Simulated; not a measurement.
# Geometric and quantum capacitance of a gated Bi₂Te₃ quintuple layer, and its gate-voltage swing under electron charging

## What is wanted

A single quintuple layer of Bi₂Te₃ faces one gate across a vacuum gap and is charged with electrons. A device designer needs the gate voltage that moves it from $1\times10^{13}$ to $3\times10^{13}\ \mathrm{cm^{-2}}$, and the share of that voltage spent on filling the band rather than on the field in the gap. The estimate needs only the geometry and the band mass and polarisability of the neutral layer.

## Model

The gate voltage moves both the electrostatic potential of the layer and its Fermi level $\mu$, measured from the conduction edge. In magnitudes,

$$dV=\frac{e\,dn}{C_g}+\frac{d\mu}{e}.$$

**Electrostatic part.** By Gauss's law the field in the gap is $E=en/\varepsilon_0$, and it vanishes behind the layer. Take the carriers as centred on the mid-plane. Without polarisation, the potential difference to the gate is $E(g+t/2)$.

A field $E$ through the whole sheet would induce a dipole $\alpha_aE$ per cell and so a counter-step $\ell E$, with $\ell=\alpha_a/(\varepsilon_0A_a)$. Here only the gate-side half carries the field. If the response is local, that half supplies half the step:

$$d_v=g+\frac t2-\frac{\ell}{2},\qquad C_g=\frac{\varepsilon_0}{d_v}.$$

**Band part.** Take the band as rigid and parabolic. States below energy $\epsilon$ fill an ellipse with semi-axes $k_i=\sqrt{2m_i\epsilon}/\hbar$, so their number per area is

$$N(\epsilon)=g_sg_v\frac{\pi k_xk_y}{(2\pi)^2}=\frac{g_sg_v\,m\,\epsilon}{2\pi\hbar^2},\qquad m=\sqrt{m_xm_y}.$$

With $g_s=2$, the density of states is the constant $D=g_vm/(\pi\hbar^2)$. At finite temperature

$$n=D\int_0^\infty\frac{d\epsilon}{1+e^{(\epsilon-\mu)/k_BT}}=D\,k_BT\ln\!\left(1+e^{\mu/k_BT}\right),$$

$$\mu=k_BT\ln\!\left(e^{n/Dk_BT}-1\right).$$

For $\mu\gg k_BT$, $dn/d\mu\to D$ and $C_q=e^2D$. The two parts then add in series, $1/C=1/C_g+1/C_q$. Integrated between two densities, the starting equation gives

$$\Delta V=\frac{e(n_2-n_1)}{C_g}+\frac{\mu_2-\mu_1}{e}.$$

| quantity | symbol | value | unit | origin |
| --- | --- | --- | --- | --- |
| distance from the outermost atoms to the gate's charge plane | $g$ | 6.500 | Å | computed [1] |
| distance between the sheet's outer atomic planes | $t$ | 7.569 | Å | computed [1] |
| dipole of a cell per unit field along the normal, free Bi₂Te₃ quintuple layer monolayer, atoms held, small fields | $\alpha_a$ | 0.9035 | e Å²/V | computed [2] |
| area of its cell | $A_a$ | 16.41 | Å² | computed [2] |
| electronic temperature of the charged runs, k_BT | $k_BT$ | 0.02585 | eV | computed [1] |
| lower density of electrons | $n_1$ | 1.000×10¹³ | cm⁻² | computed [1] |
| higher density | $n_2$ | 3.000×10¹³ | cm⁻² | computed [1] |
| valleys at Γ | $g_v$ | 1 | – | from the symmetry of the zone |
| step in k from the conduction edge at Γ, first direction | $q_{x}$ | 0.05208 | 1/Å | computed [1] |
| change of the band energy over it | $\delta_{x}$ | 0.09790 | eV | computed [1] |
| step in k from the conduction edge at Γ, second direction | $q_{y}$ | 0.06014 | 1/Å | computed [1] |
| change of the band energy over it | $\delta_{y}$ | 0.1268 | eV | computed [1] |
| distance of the next valley of that band from the edge, along the path | $\Delta_{next}$ | 0.48 | eV | computed [1] |

[1] Computed: unnamed code, plane-wave DFT, PBE-D3(BJ), built-in PAW.

[2] Computed: unnamed code, plane-wave DFT, PBE-D3(BJ), built-in PAW; response to a field along the normal, atoms held.

Constants: $\hbar^2/2m_0$ = 3.81 eV Å²; $e$ = 1.6022×10⁻¹⁹ C; $\varepsilon_0$ = 8.8542×10⁻¹² F/m.

## Working

**Mass.** From $m_i/m_0=(\hbar^2/2m_0)q_i^2/\delta_i$,

$$\frac{m}{m_0}=\frac{3.81\times0.05208\times0.06014}{\sqrt{0.09790\times0.1268}}=\frac{0.01193}{0.1114}=0.107.$$

**Density of states.** With $1\ \text{Å}^{-2}=10^{16}\ \mathrm{cm^{-2}}$,

$$D=\frac{g_v\,(m/m_0)}{2\pi(\hbar^2/2m_0)}=\frac{0.107}{23.94}\times10^{16}=4.470\times10^{13}\ \mathrm{eV^{-1}\,cm^{-2}}.$$

**Quantum capacitance.** One factor $e$ is absorbed by the electronvolt:

$$C_q=1.6022\times10^{-19}\times4.470\times10^{13}\times10^{6}=7.16\ \mathrm{\mu F/cm^2}.$$

**Geometric capacitance.** In units of $e/(\mathrm{V\,Å})$, the vacuum permittivity is

$$\tilde\varepsilon_0=\frac{8.8542\times10^{-12}}{1.6022\times10^{-19}}\times10^{-10}=0.005526.$$

$$\ell=\frac{0.9035}{0.005526\times16.41}=9.963\ \text{Å}$$

$$d_v=6.500+\frac{7.569}{2}-\frac{9.963}{2}=5.303\ \text{Å}$$

The screened length exceeds $t$ because the electron cloud reaches beyond the outer nuclei.

$$C_g=\frac{8.8542\times10^{-12}}{5.303\times10^{-10}}\times100=1.670\ \mathrm{\mu F/cm^2},$$

where the factor 100 converts $\mathrm{F/m^2}$ to $\mathrm{\mu F/cm^2}$.

**Fermi levels.** With $Dk_BT=1.155\times10^{12}\ \mathrm{cm^{-2}}$,

$$\mu_1=0.02585\,\ln(e^{8.654}-1)=0.224\ \mathrm{eV},$$

$$\mu_2=0.02585\,\ln(e^{25.96}-1)=0.671\ \mathrm{eV}.$$

The $-1$ is negligible in both, so the degenerate limit holds.

**Voltage and mean capacitance.**

$$\Delta V=\frac{3.204\times10^{-6}}{1.670\times10^{-6}}+0.447=1.919+0.447=2.366\ \mathrm{V}$$

$$C=\frac{3.204\times10^{-6}}{2.366}\times10^{6}=1.354\ \mathrm{\mu F/cm^2}$$

| quantity | estimate | reference | unit | estimate less reference |
| --- | --- | --- | --- | --- |
| change of gate voltage; reference: self-consistent runs of the charged sheet with explicit gate | 2.366 | 1.971 (a) | V | +0.395 (+20 %) |
| mean capacitance | 1.354 | 1.626 (a) | µF/cm² | −0.272 (−16.7 %) |
| geometric capacitance alone, for contrast | 1.670 | 1.626 (a) | µF/cm² | +0.044 (+2.7 %) |

(a) Full calculation, as in [1].

## Reading the miss

The reference is a set of self-consistent density-functional runs (PBE-D3) of the charged sheet with an explicit gate. The estimate lies 0.395 V above it. In those runs the Fermi level rises by only about 0.09 eV between the two densities, against 0.447 eV here. That accounts for most of the miss; the electrostatic term agrees to within a few hundredths of a volt. The close match of $C_g$ alone reflects the small band term, not its absence.

**The band does not stay parabolic.** The mass was taken from small steps around Γ, but the computed band bends over and becomes nearly flat along Γ–M at roughly 0.2 eV above its edge. There the density of states is far larger than the constant $D$, so many more electrons fit in for a small rise of the Fermi level. The parabola misses this and carries $\mu_2$ up to 0.671 eV. In the full calculation the Fermi level stays below about 0.3 eV, so the next valley, at 0.48 eV, remains practically empty and plays no part.

**The k mesh is a further doubt.** The charged runs use 36×36 points. Near the band edge the energy changes by about three $k_BT$ between neighbouring points, so each Fermi level of the reference carries some mesh error, whose size is not known here.






## Answer and its doubt

The geometric capacitance is 1.67 µF/cm² and the quantum capacitance near the band edge is about 7.2 µF/cm². The simple model asks for 2.37 V, about a fifth of it for filling the band. The full calculation asks for 1.97 V, only about a twentieth of it for the band, and is the better planning value for the layer as modelled. The parabolic estimate is an upper guide, because it overstates the band term.

Spin–orbit coupling is absent from both the estimate and the reference, so their comparison cannot test its effect. In a compound of bismuth and tellurium it reshapes the conduction edge strongly. The band term is therefore the least secure part for a real layer.

## What would do better

The first step is to replace the constant $D$ by a count of states from the full bands, which includes the flattening. The second is to include spin–orbit coupling in both the bands and the charged runs, and to repeat the latter on finer meshes until the voltage stops changing. A measured capacitance at densities low enough for the band to be parabolic would then test the mass directly.

## A neighbouring quantity

The same law gives the voltage swing for charging with holes between the same densities. In this model the electrostatic term is unchanged, and only the valence-band density of states enters anew. The electrostatic terms cancel in the difference of the two swings only if electrons and holes are centred on the same plane, so that difference is not a clean test of the band terms.

Wall times in the study that this comes from, which may hold more runs than are used here (PBE-D3(BJ), Bi2Te3, 5 atoms, cutoff 420 eV), on shared hosts:

| run | charge | k-mesh | hardware | runs | wall time |
| --- | --- | --- | --- | --- | --- |
| SCF, bands and DOS | 0 | 36×36×1 | 4 threads of Arm Neoverse V1 | 1 | 4.5 min |
| SCF | -0.016415 | 36×36×1 | 4 threads of Arm Neoverse V1 | 1 | 4.1 min |
| SCF | -0.049244 | 36×36×1 | 4 threads of Arm Neoverse V1 | 1 | 3.9 min |
| SCF | -0.098488 | 36×36×1 | 4 threads of Arm Neoverse V1 | 1 | 3.6 min |
| SCF | -0.164147 | 36×36×1 | 4 threads of Arm Neoverse V1 | 1 | 3.6 min |
| SCF | +0.016415 | 36×36×1 | 4 threads of Arm Neoverse V1 | 1 | 3.8 min |
| SCF | +0.049244 | 36×36×1 | 4 threads of Arm Neoverse V1 | 1 | 3.5 min |
| SCF, bands and DOS | +0.098488 | 36×36×1 | 4 threads of Arm Neoverse V1 | 1 | 4.2 min |
| SCF, bands and DOS | +0.164147 | 36×36×1 | 4 threads of Arm Neoverse V1 | 1 | 4.4 min |
| SCF, bands and DOS | 0 | 12×12×1 | 4 threads of Intel Xeon 6975P-C (Granite Rapids) | 2 | 17 to 18 s each |
| SCF and bands | 0 | 12×12×1 | 4 threads of Intel Xeon 6975P-C (Granite Rapids) | 4 | 12 s each |
